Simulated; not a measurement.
# B on Cu(100): change of the work function

Wanted: Δφ(θ) for B/Cu(100), starting from the hollow site.

Calculated with an electronic-structure code; plane-wave DFT, PBE, built-in PAW.

## 1. Starting point

The cell holds 4 atoms: 4 Cu. Cell: a = 2.553 Å, b = 2.553 Å, c = 23.415 Å, α = 90.0°, β = 90.0°, γ = 90.0°. Vacuum lies along c.

## 2. The clean slab

The bare slab comes first, as the zero from which every change is counted. The two lowest layers are held at bulk places and the upper ones relax. The dipole correction removes the false field that a one-sided slab makes across the periodic vacuum, so each face gets a flat vacuum level of its own.

Contents of input.yaml:

```yaml
crystal:
  lattice:
    - [2.5526554801, 0.0, 0.0]
    - [0.0, 2.5526554801, 0.0]
    - [0.0, 0.0, 23.415]
  atoms:
    - { symbol: Cu, position: [0.5, 0.5, 0.3843689942] }
    - { symbol: Cu, position: [0.0, 0.0, 0.4614563314] }
    - { symbol: Cu, position: [0.5, 0.5, 0.5385436686] }
    - { symbol: Cu, position: [0.0, 0.0, 0.6156310058] }
kpoints:
  mp_grid: { grid: [12, 12, 1] }
hamiltonian:
  xc: pbe
scf:
  occupations: { method: fermi_dirac, width: 0.1 }
  convergence: { dr2_threshold: 1.0e-08 }
efield:
  axis: 3
  dipole_correction: true
  ramp_position: 0.97
  ramp_width: 0.06
relax:
  f_tol: 0.02
  max_steps: 60
  constraints: [{ sites: [0, 1] }]
output:
  write_potential: true
  write_density: true
  volumetric_format: npy
```

On the command line:

```
> dft run input.yaml --threads 4 --pin off --max-ram 16384MiB --backend cpu --events-out ev --progress --plain --runs-dir out
```

Numbers of over 12 decimals in the logs are rounded to 6 here.

The log of the run:

```text
Engine: dft, aarch64-unknown-linux-gnu
Pseudopotentials: kind: paw
Pseudopotential: Cu, paw, valence charge 19, recommended cutoff 420 eV (normal), Cu.paw
Functional definition: PBE
  parameter kappa = 0.804
  parameter beta = 0.066725
  exchange = pbe_x(kappa = kappa, mu = beta*pi^2/3)
  correlation = pbe_c(beta = beta)
Crystal: 4 atoms, lattice volume = 152.573 Å³
Basis set: ecut = 420 eV, 3011 PW (Γ), exchange–correlation on 36×36×320 points (8 copies of the dense FFT grid, shifted against one another)
Bands: 46, of which v1, the nominal top of the filled ones, is band 38 counted from 1 (37 counted from 0)
Symmetry: 8 space group operations
k-points: 28 of 144
Non-local potential: Cu, projectors of the file, l = 0: 3, l = 1: 2, l = 2: 3, l = 3: 1
PAW form: soft (Blöchl's): semilocal exchange-correlation on the pseudo side does not see the compensation charge
PAW one-centre angular grid: Cu, 590 points (default); XC on 64 Gauss nodes
Initial density: superposition of atomic densities (neutral atoms: chi_scale 0, normalization atom), corrected by the library's trained network
Initial wavefunctions: pseudopotential atomic-orbital guess
Functional: x = pbe(κ = 0.804, μ = 0.219515), c = pbe(β = 0.066725)
SCF iter   1: F=—  HF=-26499.487320 eV  |F-HF|=—  |Δ(HF+E_count)|=         —  Δρ=1.44e-3  dr2=1.11e-2  ethr=1.77e-3  p=-0.000 e·Å  D=-7.17e-15 V/Å  ΔV_dip=0.00 eV  dr2_dipole=9.36e-9  V_vac-E_F(+/−)=4.49/4.49 eV  ⟨swp⟩=8.7  Hψ=5648  notcnv=0  defer=4
efield: sawtooth ramp at fractional position 0.9700 (set: `efield.ramp_position`, or a place that a band, a saddle search or an elastic batch's reference lends), width 0.0600; the density the first Hamiltonian is built on has a dipole p = -0.000 e·Å; the dipole correction subtracts the counter field D = -7.17e-15 V/Å, which shifts the + side's vacuum level by +0.00 eV against the − side's; the planar-averaged density in the ramp window peaks in size at 3.2e-5 e/Å³
preconditioner: auto → LDOS  [metal: Δε(μ)=0.060 eV  Ē_g=8.062 eV  σ=0.100 eV  W_gap=0.15  n_scr=18 (ndim 8)  ℏωp=19.9 eV  f_vac=0.639  D(μ)=1.29/eV (n_scr^D=8)  β→1.0]
SCF iter   2: F=—  HF=-26499.492238 eV  |F-HF|=—  |Δ(HF+E_count)|=   4.92e-3  Δρ=1.83e-3  dr2=4.23e-3  ethr=1.46e-5  p=-0.000 e·Å  D=-6.15e-6 V/Å  ΔV_dip=0.00 eV  dr2_dipole=9.00e-8  V_vac-E_F(+/−)=4.58/4.58 eV  ⟨swp⟩=2.9  Hψ=2867  notcnv=0  defer=39
SCF iter   3: F=—  HF=-26499.491942 eV  |F-HF|=—  |Δ(HF+E_count)|=   2.96e-4  Δρ=1.46e-3  dr2=1.64e-3  ethr=5.57e-6  p=-0.000 e·Å  D=-3.99e-5 V/Å  ΔV_dip=0.00 eV  dr2_dipole=2.09e-7  V_vac-E_F(+/−)=4.57/4.57 eV  ⟨swp⟩=2.5  Hψ=2210  notcnv=0  defer=39
SCF iter   4: F=—  HF=-26499.491516 eV  |F-HF|=—  |Δ(HF+E_count)|=   4.26e-4  Δρ=1.91e-4  dr2=1.24e-4  ethr=2.16e-6  p=0.000 e·Å  D=2.29e-5 V/Å  ΔV_dip=-0.00 eV  dr2_dipole=3.77e-9  V_vac-E_F(+/−)=4.57/4.57 eV  ⟨swp⟩=2.0  Hψ=1832  notcnv=0  defer=39
SCF iter   5: F=—  HF=-26499.491529 eV  |F-HF|=—  |Δ(HF+E_count)|=   1.21e-5  Δρ=1.10e-4  dr2=2.44e-5  ethr=1.63e-7  p=-0.000 e·Å  D=-1.13e-5 V/Å  ΔV_dip=0.00 eV  dr2_dipole=1.50e-9  V_vac-E_F(+/−)=4.58/4.58 eV  ⟨swp⟩=2.1  Hψ=1761  notcnv=0  defer=39
SCF iter   6: F=—  HF=-26499.491521 eV  |F-HF|=—  |Δ(HF+E_count)|=   7.22e-6  Δρ=1.05e-4  dr2=1.04e-5  ethr=3.21e-8  p=0.000 e·Å  D=2.18e-5 V/Å  ΔV_dip=-0.00 eV  dr2_dipole=1.21e-8  V_vac-E_F(+/−)=4.58/4.58 eV  ⟨swp⟩=2.0  Hψ=1843  notcnv=0  defer=39
SCF iter   7: F=—  HF=-26499.491516 eV  |F-HF|=—  |Δ(HF+E_count)|=   4.87e-6  Δρ=2.78e-5  dr2=8.10e-7  ethr=1.37e-8  p=0.000 e·Å  D=4.93e-6 V/Å  ΔV_dip=-0.00 eV  dr2_dipole=2.35e-11  V_vac-E_F(+/−)=4.58/4.58 eV  ⟨swp⟩=2.1  Hψ=1738  notcnv=0  defer=39
SCF iter   8: F=—  HF=-26499.491526 eV  |F-HF|=—  |Δ(HF+E_count)|=   9.89e-6  Δρ=2.02e-5  dr2=4.10e-7  ethr=1.07e-9  p=0.000 e·Å  D=3.52e-6 V/Å  ΔV_dip=-0.00 eV  dr2_dipole=2.39e-9  V_vac-E_F(+/−)=4.58/4.58 eV  ⟨swp⟩=2.0  Hψ=1851  notcnv=0  defer=39
SCF iter   9: F=—  HF=-26499.491526 eV  |F-HF|=—  |Δ(HF+E_count)|=   1.27e-7  Δρ=8.57e-6  dr2=8.09e-8  ethr=5.39e-10  p=0.000 e·Å  D=5.31e-7 V/Å  ΔV_dip=-0.00 eV  dr2_dipole=3.70e-10  V_vac-E_F(+/−)=4.58/4.58 eV  ⟨swp⟩=2.0  Hψ=1812  notcnv=0  defer=39
SCF iter  10: F=-26499.491526 eV  HF=-26499.491526 eV  |F-HF|=5.54e-8  |Δ(HF+E_count)|=   3.77e-8  Δρ=1.16e-6  dr2=1.63e-9  ethr=1.32e-11  p=0.000 e·Å  D=2.44e-7 V/Å  ΔV_dip=-0.00 eV  dr2_dipole=7.46e-12  V_vac-E_F(+/−)=4.58/4.58 eV  ⟨swp⟩=8.1  Hψ=9221  notcnv=0
SCF 1 converged in 10 iterations: F = -26499.491526 eV  dr2 = 1.63e-9
  greatest PAW one-centre occupation: 1.000 electrons in one spin orbital (limit 2), on the Cu atom at site 3 (counted from 0), in its partial waves of l = 0
relax step   1: F+E_penalty+E_count = -26499.49152650 eV  Δ(F+E_penalty+E_count) = +0.000e0 eV  max|allowed force component| = 2.181e-1 eV/Å  Δτ_max = 0.0000 Å  (10 SCF iters, accepted)
Initial density: handed on by an earlier stage of this run
Initial wavefunctions: those handed on with the density
iter 1 solved again at ethr=4.94e-7 eV; its pass at ethr=3.10e-3 eV (dr2=3.76e-4 eV) is discarded
SCF iter   1: F=—  HF=-26499.493638 eV  |F-HF|=—  |Δ(HF+E_count)|=         —  Δρ=7.18e-4  dr2=3.81e-4  ethr=4.94e-7  p=0.000 e·Å  D=6.52e-7 V/Å  ΔV_dip=-0.00 eV  dr2_dipole=5.33e-7  V_vac-E_F(+/−)=4.58/4.58 eV  ⟨swp⟩=2.8  Hψ=4247  notcnv=0  defer=52
efield: sawtooth ramp at fractional position 0.9700 (set: `efield.ramp_position`, or a place that a band, a saddle search or an elastic batch's reference lends), width 0.0600; the density the first Hamiltonian is built on has a dipole p = 0.000 e·Å; the dipole correction subtracts the counter field D = 6.52e-7 V/Å, which shifts the + side's vacuum level by -0.00 eV against the − side's; the planar-averaged density in the ramp window peaks in size at 2.3e-5 e/Å³
preconditioner: auto → LDOS  [metal: Δε(μ)=0.090 eV  Ē_g=8.129 eV  σ=0.100 eV  W_gap=0.22  n_scr=18 (ndim 8)  ℏωp=19.9 eV  f_vac=0.638  D(μ)=1.28/eV (n_scr^D=8)  β→1.0]
SCF iter   2: F=—  HF=-26499.493457 eV  |F-HF|=—  |Δ(HF+E_count)|=   1.81e-4  Δρ=1.93e-4  dr2=8.92e-5  ethr=4.94e-7  p=0.000 e·Å  D=2.69e-4 V/Å  ΔV_dip=-0.01 eV  dr2_dipole=1.27e-5  V_vac-E_F(+/−)=4.58/4.58 eV  ⟨swp⟩=2.1  Hψ=2198  notcnv=0  defer=52
SCF iter   3: F=—  HF=-26499.493455 eV  |F-HF|=—  |Δ(HF+E_count)|=   2.54e-6  Δρ=1.84e-4  dr2=3.53e-5  ethr=1.17e-7  p=0.000 e·Å  D=1.03e-4 V/Å  ΔV_dip=-0.00 eV  dr2_dipole=5.88e-7  V_vac-E_F(+/−)=4.58/4.58 eV  ⟨swp⟩=2.0  Hψ=1859  notcnv=0  defer=52
SCF iter   4: F=—  HF=-26499.493464 eV  |F-HF|=—  |Δ(HF+E_count)|=   9.09e-6  Δρ=9.12e-5  dr2=8.65e-6  ethr=4.64e-8  p=0.000 e·Å  D=1.63e-4 V/Å  ΔV_dip=-0.00 eV  dr2_dipole=1.04e-7  V_vac-E_F(+/−)=4.58/4.58 eV  ⟨swp⟩=2.0  Hψ=1849  notcnv=0  defer=52
SCF iter   5: F=—  HF=-26499.493458 eV  |F-HF|=—  |Δ(HF+E_count)|=   5.47e-6  Δρ=2.20e-5  dr2=5.03e-7  ethr=1.14e-8  p=0.000 e·Å  D=1.56e-4 V/Å  ΔV_dip=-0.00 eV  dr2_dipole=1.16e-8  V_vac-E_F(+/−)=4.58/4.58 eV  ⟨swp⟩=2.0  Hψ=1786  notcnv=0  defer=52
SCF iter   6: F=—  HF=-26499.493458 eV  |F-HF|=—  |Δ(HF+E_count)|=   2.31e-7  Δρ=1.23e-5  dr2=1.50e-7  ethr=6.61e-10  p=0.000 e·Å  D=1.63e-4 V/Å  ΔV_dip=-0.00 eV  dr2_dipole=2.72e-9  V_vac-E_F(+/−)=4.58/4.58 eV  ⟨swp⟩=2.0  Hψ=1850  notcnv=0  defer=52
SCF iter   7: F=-26499.493458 eV  HF=-26499.493458 eV  |F-HF|=7.54e-9  |Δ(HF+E_count)|=   8.22e-8  Δρ=2.24e-6  dr2=5.35e-9  ethr=1.32e-11  p=0.000 e·Å  D=1.65e-4 V/Å  ΔV_dip=-0.00 eV  dr2_dipole=5.96e-12  V_vac-E_F(+/−)=4.58/4.58 eV  ⟨swp⟩=8.1  Hψ=9419  notcnv=0
SCF 2 converged in 7 iterations: F = -26499.493458 eV  dr2 = 5.35e-9
  greatest PAW one-centre occupation: 1.000 electrons in one spin orbital (limit 2), on the Cu atom at site 0 (counted from 0), in its partial waves of l = 0
relax step   2: F+E_penalty+E_count = -26499.49345845 eV  Δ(F+E_penalty+E_count) = -1.932e-3 eV  max|allowed force component| = 1.395e-1 eV/Å  Δτ_max = 0.0117 Å  (7 SCF iters, accepted)
SCF iter   1: F=—  HF=-26499.495286 eV  |F-HF|=—  |Δ(HF+E_count)|=         —  Δρ=1.19e-3  dr2=9.92e-4  ethr=1.36e-5  p=0.000 e·Å  D=1.65e-4 V/Å  ΔV_dip=-0.00 eV  dr2_dipole=3.18e-9  V_vac-E_F(+/−)=4.58/4.58 eV  ⟨swp⟩=3.2  Hψ=3121  notcnv=0  defer=52
efield: sawtooth ramp at fractional position 0.9700 (set: `efield.ramp_position`, or a place that a band, a saddle search or an elastic batch's reference lends), width 0.0600; the density the first Hamiltonian is built on has a dipole p = 0.000 e·Å; the dipole correction subtracts the counter field D = 1.65e-4 V/Å, which shifts the + side's vacuum level by -0.00 eV against the − side's; the planar-averaged density in the ramp window peaks in size at 2.2e-5 e/Å³
preconditioner: auto → LDOS  [metal: Δε(μ)=0.088 eV  Ē_g=8.129 eV  σ=0.100 eV  W_gap=0.21  n_scr=18 (ndim 8)  ℏωp=19.9 eV  f_vac=0.638  D(μ)=1.29/eV (n_scr^D=8)  β→1.0]
SCF iter   2: F=—  HF=-26499.494837 eV  |F-HF|=—  |Δ(HF+E_count)|=   4.49e-4  Δρ=3.85e-4  dr2=2.55e-4  ethr=1.31e-6  p=0.000 e·Å  D=5.86e-4 V/Å  ΔV_dip=-0.01 eV  dr2_dipole=3.47e-5  V_vac-E_F(+/−)=4.57/4.58 eV  ⟨swp⟩=2.0  Hψ=2546  notcnv=0  defer=52
SCF iter   3: F=—  HF=-26499.494808 eV  |F-HF|=—  |Δ(HF+E_count)|=   2.90e-5  Δρ=4.05e-4  dr2=1.71e-4  ethr=3.36e-7  p=0.000 e·Å  D=4.58e-4 V/Å  ΔV_dip=-0.01 eV  dr2_dipole=3.20e-6  V_vac-E_F(+/−)=4.57/4.58 eV  ⟨swp⟩=2.2  Hψ=2080  notcnv=0  defer=52
SCF iter   4: F=—  HF=-26499.494790 eV  |F-HF|=—  |Δ(HF+E_count)|=   1.79e-5  Δρ=6.85e-5  dr2=6.36e-6  ethr=2.25e-7  p=0.000 e·Å  D=4.56e-4 V/Å  ΔV_dip=-0.01 eV  dr2_dipole=2.50e-7  V_vac-E_F(+/−)=4.57/4.58 eV  ⟨swp⟩=2.0  Hψ=1803  notcnv=0  defer=52
SCF iter   5: F=—  HF=-26499.494796 eV  |F-HF|=—  |Δ(HF+E_count)|=   5.89e-6  Δρ=2.59e-5  dr2=9.68e-7  ethr=8.37e-9  p=0.000 e·Å  D=4.76e-4 V/Å  ΔV_dip=-0.01 eV  dr2_dipole=9.09e-8  V_vac-E_F(+/−)=4.57/4.58 eV  ⟨swp⟩=2.9  Hψ=1991  notcnv=0  defer=52
SCF iter   6: F=—  HF=-26499.494796 eV  |F-HF|=—  |Δ(HF+E_count)|=   1.95e-7  Δρ=7.50e-6  dr2=6.43e-8  ethr=1.27e-9  p=0.000 e·Å  D=4.75e-4 V/Å  ΔV_dip=-0.01 eV  dr2_dipole=4.68e-9  V_vac-E_F(+/−)=4.57/4.58 eV  ⟨swp⟩=2.0  Hψ=1717  notcnv=0  defer=52
SCF iter   7: F=—  HF=-26499.494796 eV  |F-HF|=—  |Δ(HF+E_count)|=   2.24e-7  Δρ=3.82e-6  dr2=1.47e-8  ethr=1.32e-11  p=0.000 e·Å  D=4.89e-4 V/Å  ΔV_dip=-0.01 eV  dr2_dipole=1.12e-10  V_vac-E_F(+/−)=4.57/4.58 eV  ⟨swp⟩=9.8  Hψ=9000  notcnv=0
SCF iter   8: F=—  HF=-26499.494796 eV  |F-HF|=—  |Δ(HF+E_count)|=   7.58e-8  Δρ=3.61e-6  dr2=1.52e-8  ethr=1.32e-11  p=0.000 e·Å  D=4.94e-4 V/Å  ΔV_dip=-0.01 eV  dr2_dipole=3.73e-10  V_vac-E_F(+/−)=4.57/4.58 eV  ⟨swp⟩=9.1  Hψ=8387  notcnv=0
SCF iter   9: F=-26499.494796 eV  HF=-26499.494796 eV  |F-HF|=1.35e-9  |Δ(HF+E_count)|=   1.27e-8  Δρ=1.23e-6  dr2=2.58e-9  ethr=1.32e-11  p=0.000 e·Å  D=4.96e-4 V/Å  ΔV_dip=-0.01 eV  dr2_dipole=1.02e-10  V_vac-E_F(+/−)=4.57/4.58 eV  ⟨swp⟩=6.8  Hψ=8438  notcnv=0
SCF 3 converged in 9 iterations: F = -26499.494796 eV  dr2 = 2.58e-9
relax step   3: F+E_penalty+E_count = -26499.49479638 eV  Δ(F+E_penalty+E_count) = -1.338e-3 eV  max|allowed force component| = 2.096e-3 eV/Å  Δτ_max = 0.0196 Å  (9 SCF iters, accepted)
NSCF: frozen V_eff on 28 k-points
the band table was solved once a step of the walk had ended and its energy, with any forces and stress, was formed, with the checks that follow a solve (6802 applications of the Hamiltonian). They found nothing against the state; the energy, forces and stress were not computed again (output.eigenvalues in the input reference)
WARN: The output density's exchange-correlation potential varies sharply where the density is thin. Do not read a vacuum level from v_tot or v_xc, or from such a field of the output density. On a cell that repeats whose density bears no net charge and no dipole along the vacuum's axis use v_es (v_loc + v_h of the components); under efield.dipole_correction with no amplitude use v_es + v_field, which holds any externa [...]
SCF converged after 9 iterations
Free energy (F): -26499.494796 eV
Harris-Foulkes:  -26499.494796 eV  (|F-HF|=1.35e-9)
Internal energy: -26499.450325 eV  (E = F + TS)
E sigma→0 (E₀):  -26499.472561 eV
Entropy (-TS):   -0.044472 eV (-11.118 meV/atom)
Fermi energy:    2.077824 eV
Dipole field:    D = 0.000480 V/Å  (p = 0.000405 e·Å, saw-weighted, corrected)
Work function:   Φ+ = 4.5707 eV   Φ− = 4.5819 eV
Levels:          The Fermi level and band energies are counted from a zero that moves with the ramp; work functions are not
--- Per-component energies (eV) ---
  E_band       = -2536.166477
  E_kinetic    = 1198.309528
  E_local      = -168854.315694  (includes V_loc(G=0)·N_el)
  E_nonlocal   = 1567.140430
  E_hartree    = 82915.850215
  E_xc         = -355.051919
  E_vxc        = -457.887175  (∫ρ·V_xc dr)
  E_paw        = -6658.907342  (= ΣΔE_a)
  E_vpaw       = -1821.114883  (= ΣTr[D̂ρ^β])
  E_aug_tail   = 0.001125  (compensation charges beyond the density's cutoff)
  E_efield     = 0.000000  (sawtooth field / dipole correction)
  E_vefield    = -0.000313  (∫n·V_field dr)
  E_ewald      = 63687.523332
  E_smearing   = -0.044472  (= −TS)
  E_closure    = -0.000000  (closes the sum)
  Σ components = -26499.494796   (vs F -26499.494796, Δ=0.00e0)
--- Forces (eV/Å), atoms counted from 1 ---
  atom   1  Cu    -0.00000000     0.00000000     0.10441416
  atom   2  Cu    -0.00000000     0.00000000    -0.10661276
  atom   3  Cu     0.00000000     0.00000000     0.00010983
  atom   4  Cu    -0.00000000     0.00000000     0.00209595
  max |Σ_I F_I| component: 7.18e-6 eV/Å
--- Band table (eV; the first three rows and the last of 28) ---
  k-point 0: bands = [... 34 lower, 0.3997, 0.6183, 0.6474, 0.6474, 0.6479, 1.6164, 3.1949, 6.4525, ... 4 higher]
  k-point 1: bands = [... 34 lower, 0.4671, 0.5052, 0.5494, 0.6055, 0.6780, 1.9009, 3.5303, 6.6065, ... 4 higher]
  k-point 2: bands = [... 34 lower, 0.4625, 0.4862, 0.5546, 0.6159, 0.6727, 2.5350, 4.3478, 7.0666, ... 4 higher]
  k-point 27: bands = [... 34 lower, 1.0039, 1.0231, 4.5597, 4.5597, 6.7457, 6.7457, 9.5125, 9.5174, ... 4 higher]
--- Relaxed structure (3 steps of the walk, 3 accepted, 0 SCFs on fresh bases) ---
  F+E_penalty+E_count = -26499.49479638 eV   max|allowed force component| = 2.096e-3 eV/Å
  atoms:
    - { symbol: Cu, position: [0.5, 0.5, 0.384369] }
    - { symbol: Cu, position: [0.0, 0.0, 0.461456] }
    - { symbol: Cu, position: [0.5, 0.5, 0.539882] }
    - { symbol: Cu, position: [0, 0.0, 0.615758] }
```

Wall time 22 s (4 threads of Arm Neoverse V2, shared host); peak memory 0.57 GiB.

Step by step:

```csv
step,energy less that of the first step (eV),largest force component (eV/Å)
1,0.0000,0.2181
2,-0.0019,0.1395
3,-0.0033,0.0021
```

The run keeps the 8 symmetry operations that it works with, so distortions that break them were not tested.

The atoms that moved most (Å):

```csv
atom,dx,dy,dz,length
Cu3,0.000,0.000,0.031,0.031
```

The relaxed structure:

```xyz
4
Lattice="2.5527 0.0000 0.0000 0.0000 2.5527 0.0000 0.0000 0.0000 23.4150" Properties=species:S:1:pos:R:3
Cu    1.2763    1.2763    9.0000
Cu    0.0000    0.0000   10.8050
Cu    1.2763    1.2763   12.6413
Cu    0.0000    0.0000   14.4180
```

This step gave:

```
energy at zero smearing   : -26499.4726 eV
work function, upper face : 4.571 eV
dipole along the normal   : 4.05e-4 e·Å
```

Running mean over 1.805 Å of the planar mean; the ramp of the sawtooth is left out. The electron's electrostatic potential energy less the Fermi level by z:

z (Å), electron's electrostatic potential energy less the Fermi level (eV) and a bar from the least value:
```
      3.0       4.58 ##############################
      3.5       4.58 ##############################
      4.0       4.58 ##############################
      4.5       4.58 ##############################
      5.0       4.58 ##############################
      5.5       4.57 ##############################
      6.0       4.54 ##############################
      6.5       4.45 ##############################
      7.0       4.10 #############################
      7.5       2.70 ##########################
      8.0      -1.44 #################
      8.5      -6.20 ######
      9.0      -8.30 ##
      9.5      -8.63 #
     10.0      -8.72 #
     10.5      -8.78 
     11.0      -8.72 #
     11.5      -8.54 #
     12.0      -8.55 #
     12.5      -8.77 
     13.0      -8.94 
     13.5      -9.00 
     14.0      -8.80 
     14.5      -8.20 ##
     15.0      -5.53 ########
     15.5      -0.62 ###################
     16.0       3.08 ###########################
     16.5       4.18 #############################
     17.0       4.46 ##############################
     17.5       4.54 ##############################
     18.0       4.56 ##############################
     18.5       4.57 ##############################
     19.0       4.57 ##############################
     19.5       4.57 ##############################
     20.0       4.57 ##############################
```

The relaxation took 3 steps and lowered the energy by 0.0033 eV; the largest force on the free atoms ends at 0.0021 eV/Å.

The work function of the upper face is 4.57 eV.

[end of part 1 of 4]

[Logs are printed without paths, hosts, clocks, repeated set-up lines and the standing remarks that a program may print on its own settings, such as how far it seeks lower states.]

[Hosts, paths, dates, database ids (printed as entryN), source tags and the programs' standing remarks are cut or masked in the printed files.]

[Maps of the electrostatic potential energy from the program leave out the sawtooth potential of an applied field or a dipole correction, so their vacuum need not be flat; planar profiles and work functions include it.]
